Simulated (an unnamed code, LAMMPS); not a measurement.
# Glassy 67P2O5-20BaO-13Al2O3 (mol %) (86 atoms): from LDA to hybrid functionals, part 3 of 4

What does exact exchange change in glassy 67P2O5-20BaO-13Al2O3 (mol %) (86 atoms)?

unnamed code; Kohn-Sham DFT, PBE, PAW (set soft_2), plane waves.

The cell: 20 P, 3 Ba, 4 Al and 59 O. The quench rate of 20 K/ps far exceeds what a furnace or splat quench reaches. The starting topology of bonds comes from the classical model. Only the Γ point is sampled, in a cell whose shortest periodic width is 11 Å. No spin–orbit coupling is included.

So far. Step 7 (Functional PBE0): Forces differ from the reference by 343 meV/Å r.m.s., 28 % of their size; the pressure by -5.4 GPa and the gap by +2.6 eV. It took 4.1 min and 18 cycles; the reference's time can't be set against it, since the two runs asked for unlike analyses. Step 8 (Functional PBEsol): Forces differ from the reference by 85 meV/Å r.m.s., 7.0 % of their size; the pressure by -2.8 GPa and the gap by -0.034 eV.

## (9) Functional B3LYP

B3LYP mixes in a fifth of exact exchange at all ranges, with LYP correlation.

This step: Kohn-Sham DFT, B3LYP, PAW (set soft_2), plane waves (unnamed code).

The input, input.yaml:

```yaml
crystal:
  lattice:
    - [10.77141, 0.0, 0.0]
    - [0.0, 10.77141, 0.0]
    - [0.0, 0.0, 10.77141]
  atoms:
    [... the 86 atom lines of step 3 ...]
kpoints:
  mp_grid: { grid: [1, 1, 1] }
hamiltonian:
  xc: b3lyp
scf:
  occupations: { method: fixed }
output:
  forces: true
  stress: true
  populations: true
  dos:
    method: { smearing: { sigma: 0.08 } }
    de: 0.1
    projected: { site_lists: { Al: [Al], Ba: [Ba], O: [O], P: [P] } }
  eigenvalues: true
```

Run with:

```console
dft run input.yaml --threads 4 --pin off --max-ram 8192MiB --backend cpu --events-out ev --progress --plain --runs-dir out
```

Numbers of over 12 decimals in the logs are rounded to 6 here.

Output:

```text
[...]
Crystal: 86 atoms, lattice volume = 1249.734 Å³
Basis set: ecut = 420 eV, 24303 PW (Γ), exchange–correlation on 144×144×144 points (8 copies of the dense FFT grid, shifted against one another)
Bands: 334, of which v1, the nominal top of the filled ones, is band 248 counted from 1 (247 counted from 0)
Symmetry: 1 space group operations
[...]
k-points: 1
[...]
SCF iter   1: F=—  HF=-68870.599767 eV  |F-HF|=—  |Δ(HF+E_count)|=         —  Δρ=1.49e-2  dr2=1.98e0  ethr=1.77e-3  ⟨swp⟩=13.0  Hψ=2517  notcnv=0  reapply=1
[...]
SCF iter   4: F=—  HF=-68870.047481 eV  |F-HF|=—  |Δ(HF+E_count)|=   2.74e-3  Δρ=9.79e-4  dr2=5.97e-3  ethr=4.63e-6  ⟨swp⟩=3.0  Hψ=856  notcnv=0
SCF iter   5: F=-68870.046974 eV  HF=-68870.047167 eV  |F-HF|=1.93e-4  |Δ(HF+E_count)|=   3.14e-4  Δρ=2.01e-4  dr2=3.55e-4  ethr=1.20e-6  ⟨swp⟩=4.0  Hψ=904  notcnv=0
SCF 1 stopped early in 5 iterations: F = -68870.046974 eV  dr2 = 3.55e-4
[...]
Frozen-core exchange: fock
SCF iter   1: F=—  HF=-68910.250363 eV  |F-HF|=—  |Δ(HF+E_count)|=         —  Δρ=6.11e-3  dr2=4.75e-1  ethr=7.15e-7  ⟨swp⟩=14.0  Hψ=2169  notcnv=0
[...]
SCF iter   6: F=—  HF=-68910.200871 eV  |F-HF|=—  |Δ(HF+E_count)|=   1.60e-3  Δρ=1.70e-4  dr2=2.80e-4  ethr=1.34e-8  ⟨swp⟩=11.0  Hψ=1507  notcnv=0
SCF iter   7: F=-68910.200787 eV  HF=-68910.200792 eV  |F-HF|=4.58e-6  |Δ(HF+E_count)|=   7.89e-5  Δρ=2.79e-5  dr2=9.23e-6  ethr=1.34e-8  ⟨swp⟩=4.0  Hψ=1144  notcnv=0
SCF 2 stopped early in 7 iterations: F = -68910.200787 eV  dr2 = 9.23e-6
[...]
hybrid outer 1: dexx = +1.354e-1 eV, tail = 1.13e-4 eV
Frozen-core exchange: fock
SCF iter   1: F=—  HF=-68910.199501 eV  |F-HF|=—  |Δ(HF+E_count)|=         —  Δρ=2.89e-5  dr2=5.28e-6  ethr=1.14e-7  ⟨swp⟩=10.0  Hψ=1026  notcnv=0
[...]
SCF iter   5: F=-68910.199501 eV  HF=-68910.199501 eV  |F-HF|=7.13e-10  |Δ(HF+E_count)|=   4.64e-9  Δρ=4.46e-7  dr2=2.74e-9  ethr=5.23e-12 (applied; sched 3.09e-12)  ⟨swp⟩=3.0  Hψ=905  notcnv=0
SCF 3 converged in 5 iterations: F = -68910.199501 eV  dr2 = 2.74e-9
[...]
Free energy (F): -68910.199501 eV
Frozen-core exchange: fock
[...]
Internal energy: -68910.199501 eV  (E = F + TS)
E sigma→0 (E₀):  -68910.199501 eV
Fermi energy:    2.957535 eV
[...]
Σ components = -68910.199501   (vs F -68910.199501, Δ=0.00e0)
--- Forces (eV/Å), atoms counted from 1 ---
  atom   1  P     -4.12782616     0.79335817    -0.39306136
  atom   2  P     -0.17762984    -3.98378879    -1.91639565
  atom   3  P      0.47066894    -5.12749381    -0.14811136
  atom   4  P     -0.53307385     1.05083911     0.47358392
[...]
atom  86  O      0.21886965     0.65778771     0.17137432
  max |Σ_I F_I| component: 1.18e-4 eV/Å
--- Stress (GPa, compression-positive) ---
       -0.547637       0.451922      -1.318142
        0.451923      -1.023014       0.608641
       -1.318134       0.608641      -0.514585
  P = ⅓ Tr σ = -0.6951 GPa (-6.951 kbar)
--- Band table (eV) ---
[...]
--- Löwdin populations: 86 sites ---
  site symbol       q [e]
     0      P      2.6968
     1      P      2.6265
     2      P      2.6744
[...]
85      O      6.8292
  spilling = 0.016988 (of n_electrons = 496.000000)
```

The job ended after 3.9 min (4 threads of Arm Neoverse V2, shared host; peak memory 3.6 GiB; 15 min of CPU time).

Forces differ from the reference by 295 meV/Å r.m.s., 24 % of their size; the pressure by -3.7 GPa and the gap by +2.1 eV. It took 3.9 min and 17 cycles; the reference's time can't be set against it, since the two runs asked for unlike analyses.

## (10) Changed: hamiltonian.xc = "revpbe"

This functional strengthens the gradient correction of exchange, which tends to weaken binding against PBE. Changed here: hamiltonian.xc = "revpbe".

This step: Kohn-Sham DFT, revPBE, PAW (set soft_2), plane waves (unnamed code).

input.yaml, the sections that differ from step 9:

```yaml
hamiltonian:
  xc: revpbe
output:
  forces: true
  stress: true
  populations: intrinsic
  dos:
    method: { smearing: { sigma: 0.15 } }
    de: 0.1
    projected: { site_lists: { Al: [Al], Ba: [Ba], O: [O], P: [P] } }
  eigenvalues: true
# crystal, kpoints, scf: as in step 9
```

Output:

```text
[...]
Crystal: 86 atoms, lattice volume = 1249.734 Å³
Basis set: ecut = 420 eV, 24303 PW (Γ), exchange–correlation on 144×144×144 points (8 copies of the dense FFT grid, shifted against one another)
Bands: 334, of which v1, the nominal top of the filled ones, is band 248 counted from 1 (247 counted from 0)
Symmetry: 1 space group operations
[...]
k-points: 1
[...]
SCF iter   1: F=—  HF=-68781.444947 eV  |F-HF|=—  |Δ(HF+E_count)|=         —  Δρ=5.13e-3  dr2=4.29e-1  ethr=1.77e-3  ⟨swp⟩=7.0  Hψ=1346  notcnv=0  defer=84
[...]
SCF iter   9: F=—  HF=-68781.363525 eV  |F-HF|=—  |Δ(HF+E_count)|=   1.34e-6  Δρ=5.05e-6  dr2=2.62e-7  ethr=2.18e-10  ⟨swp⟩=3.0  Hψ=509  notcnv=0  defer=84
SCF iter  10: F=-68781.363525 eV  HF=-68781.363525 eV  |F-HF|=7.28e-9  |Δ(HF+E_count)|=   4.58e-8  Δρ=1.43e-6  dr2=2.31e-8  ethr=2.02e-11  ⟨swp⟩=29.0  Hψ=3656  notcnv=0
SCF 1 converged in 10 iterations: F = -68781.363525 eV  dr2 = 2.31e-8
[...]
SCF converged after 10 iterations
Free energy (F): -68781.363525 eV
[...]
Internal energy: -68781.363525 eV  (E = F + TS)
E sigma→0 (E₀):  -68781.363525 eV
Fermi energy:    4.380743 eV
[...]
Σ components = -68781.363525   (vs F -68781.363525, Δ=0.00e0)
--- Forces (eV/Å), atoms counted from 1 ---
  atom   1  P     -3.81224998     0.82884291    -0.34359400
  atom   2  P     -0.14567462    -3.78119947    -1.67905870
  atom   3  P      0.45162218    -4.89530047    -0.16888124
  atom   4  P     -0.33429660     1.00554275     0.42000667
[...]
atom  86  O      0.58557625     0.54376654    -0.38198961
  max |Σ_I F_I| component: 2.84e-5 eV/Å
--- Stress (GPa, compression-positive) ---
        5.473193       0.486549      -1.210311
        0.486547       4.824346       0.593814
       -1.210318       0.593816       5.530133
  P = ⅓ Tr σ = 5.2759 GPa (52.759 kbar)
--- Band table (eV) ---
[...]
--- intrinsic populations: 86 sites ---
  site symbol       q [e]
     0      P      2.8049
     1      P      2.7317
     2      P      2.7803
[...]
85      O      6.9190
  spilling = -0.000000 (of n_electrons = 496.000000)
```

Elapsed: 17 s, on 4 threads; peak memory 1.5 GiB.

Forces differ from the reference by 57 meV/Å r.m.s., 4.7 % of their size; the pressure by +2.3 GPa and the gap by +0.062 eV.

## (11) All settings compared

Differences are against the plane-wave reference (Kohn-Sham DFT, PBE, PAW (set soft_2), plane waves), whose r.m.s. force component is 1.21 eV/Å. Times are for 4 threads of Arm Neoverse V2, shared host. The reference's time includes grids, which some other runs skip.

```csv
run,"Δ force, r.m.s. (meV/Å)",share of r.m.s. force (%),Δ pressure (GPa),Δ gap (eV),cycles,time,host memory (GiB)
reference,-,-,-,-,10,18 s,1.5
functional HSE06,340,28.1,-5.32,1.77,17,4.1 min,3.6
functional r2SCAN (500 eV),253,20.9,-4.95,0.693,10,40 s,3.2
functional LDA,240,19.8,-6.81,-0.0648,10,17 s,1.4
functional PBE0,343,28.3,-5.39,2.55,18,4.1 min,3.6
functional PBEsol,85.3,7.05,-2.76,-0.034,10,17 s,1.5
functional B3LYP,295,24.3,-3.66,2.11,17,3.9 min,3.6
hamiltonian.xc = "revpbe",56.8,4.69,2.31,0.0617,10,17 s,1.5
```

## (12) What the reference run shows

With the settings judged, the reference run is read for its physics.

Neighbours are counted within 1.98 Å (O-P), 2.38 Å (O-Al), 3.29 Å (O-Ba).

Length of the force by element and coordination:

```csv
element,coordination,atoms,mean length of the force (eV/Å),spread,least,most
Al,all,4,1.01,0.274,0.592,1.28
Al,4,3,0.941,0.283,0.592,1.28
Al,5,1,1.23,0,1.23,1.23
Ba,all,3,1.51,0.363,1.17,2.01
O,all,59,1.37,0.770,0.327,3.33
O,1,7,0.751,0.244,0.327,1.03
O,2,48,1.45,0.806,0.34,3.33
O,3,4,1.46,0.268,1.08,1.73
P,all,20,3.01,1.41,0.836,5.21
```

Löwdin charges by element and coordination (they lack the spilled electrons, 0.100 e an atom on average):

```csv
element,coordination,atoms,mean charge (e),spread,least,most
Al,all,4,1.39,0.0474,1.32,1.44
Al,4,3,1.42,0.0201,1.39,1.44
Al,5,1,1.32,0,1.32,1.32
Ba,all,3,1.82,0.0088,1.81,1.83
O,all,59,-0.803,0.0675,-0.951,-0.693
O,1,7,-0.836,0.0419,-0.889,-0.758
O,2,48,-0.791,0.0649,-0.929,-0.693
O,3,4,-0.895,0.0391,-0.951,-0.840
P,all,20,2.25,0.0312,2.19,2.30
```

Density of states as counts of states in windows of 1 eV (from the Fermi level), total and the larger projections:

```csv
from (eV),to (eV),total,O p,P p,O s,Ba p
-18,-17,7.9,0.3,1.6,5.8,0.0
-17,-16,0.1,0.0,0.0,0.1,0.0
-16,-15,0.0,0.0,0.0,0.0,0.0
-15,-14,7.5,4.3,1.0,1.0,0.1
-14,-13,14.2,5.5,1.3,1.1,5.0
-13,-12,16.0,5.3,1.4,0.7,7.9
-12,-11,16.3,8.4,2.6,0.5,4.1
-11,-10,8.0,5.6,1.6,0.2,0.0
-10,-9,8.2,5.8,0.9,0.4,0.0
-9,-8,14.5,10.2,1.7,1.2,0.0
-8,-7,26.1,19.6,2.8,2.2,0.1
-7,-6,33.8,27.9,2.3,2.1,0.1
-6,-5,48.2,41.3,2.3,2.5,0.1
-5,-4,46.7,41.6,1.7,1.5,0.1
-4,-3,48.8,44.6,1.6,1.0,0.1
-3,-2,48.8,45.8,1.2,0.6,0.1
-2,-1,19.0,17.7,0.6,0.1,0.0
-1,0,15.0,14.3,0.3,0.1,0.0
0,1,0.9,0.8,0.0,0.0,0.0
1,2,0.0,0.0,0.0,0.0,0.0
2,3,2.1,0.1,0.2,0.4,0.0
3,4,9.6,0.6,1.1,0.8,0.0
4,5,19.5,1.6,2.9,2.2,0.0
```

The curve was stored every 0.100 eV, coarse against its broadening of 0.08 eV, so these counts are rough.

With fixed occupations the program's Fermi level is the highest filled level; weight inside the gap is the broadening of levels at its edges.

Between -26 and -18 eV lie 110 more states.

The levels nearest the highest filled one (over half full), pooled over k-points and spins:

```csv
level less the highest filled one (eV),occupation
-0.670,2
-0.579,2
-0.542,2
-0.469,2
-0.448,2
0,2
2.63,0
3.12,0
3.23,0
3.33,0
3.59,0
3.97,0
```

Valence density in the ab plane at fractional z = 0.450, with atoms of P and Al and O within 0.2 Å of it. It is the smooth field of the valence electrons, not physical close to the nuclei.

Values in e/Å³, 13 rows by 16 columns, each cell a mean:
```
0.1 0.3 0.7 0.3 0.7 0.5 0.1 0.0 0.0 0.0 0.0 0.5 2.1 1.1 0.1 0.0
0.0 0.1 0.3 0.9 2.5 1.1 0.1 0.0 0.0 0.0 0.0 0.6 3.6 1.8 0.1 0.0
0.0 0.0 0.1 0.8 4.0 1.8 0.1 0.0 0.0 0.0 0.0 0.1 0.4 0.2 0.0 0.0
0.0 0.0 0.1 0.1 0.3 0.2 0.0 0.0 0.1 0.0 0.0 0.1 0.7 0.5 0.1 0.0
0.0 0.2 0.4 0.3 0.3 0.5 0.3 0.3 0.6 0.3 0.1 0.2 1.4 1.1 0.1 0.0
0.0 0.2 0.5 0.4 1.9 5.1 1.7 0.4 0.7 0.3 0.1 0.1 0.2 0.1 0.0 0.0
0.1 1.1 2.3 0.7 0.7 1.6 0.7 0.8 1.4 0.4 0.0 0.0 0.0 0.0 0.0 0.0
0.4 2.5 4.2 0.6 0.1 0.0 0.1 2.1 5.5 1.2 0.1 0.1 0.1 0.0 0.1 0.2
0.3 0.7 0.5 0.1 0.0 0.0 0.0 0.4 1.1 0.4 0.1 0.2 0.1 0.0 0.1 0.5
0.7 2.4 1.5 0.1 0.0 0.0 0.0 0.2 0.4 0.2 0.1 0.1 0.1 0.0 0.1 0.2
0.5 3.4 2.4 0.2 0.0 0.0 0.2 2.0 4.5 0.9 0.3 1.5 1.6 0.2 0.0 0.1
0.1 0.2 0.2 0.1 0.4 0.7 0.4 1.2 2.4 0.5 0.3 2.8 3.5 0.5 0.1 0.0
0.0 0.1 0.2 0.4 1.5 2.5 0.5 0.2 0.1 0.0 0.1 0.5 0.8 0.4 0.1 0.0
```
Columns run along a (10.8 Å), rows up along b (10.8 Å). Atoms in or near the plane, at fractional coordinates: P at (0.22, 0.95), P at (0.04, 0.33), P at (0.48, 0.55), P at (0.19, 0.57), Al at (0.63, 0.28), O at (0.74, 0.13), O at (0.28, 0.82), O at (0.51, 0.16), O at (0.13, 0.44), O at (0.33, 0.55), O at (0.51, 0.41), O at (0.11, 0.21).

[end of part 3 of 4]

[Logs are printed without paths, hosts, clocks, repeated set-up lines and the standing remarks that a program may print on its own settings, such as how far it seeks lower states.]

[Hosts, paths, dates, database ids (printed as entryN), source tags and the programs' standing remarks are cut or masked in the printed files.]
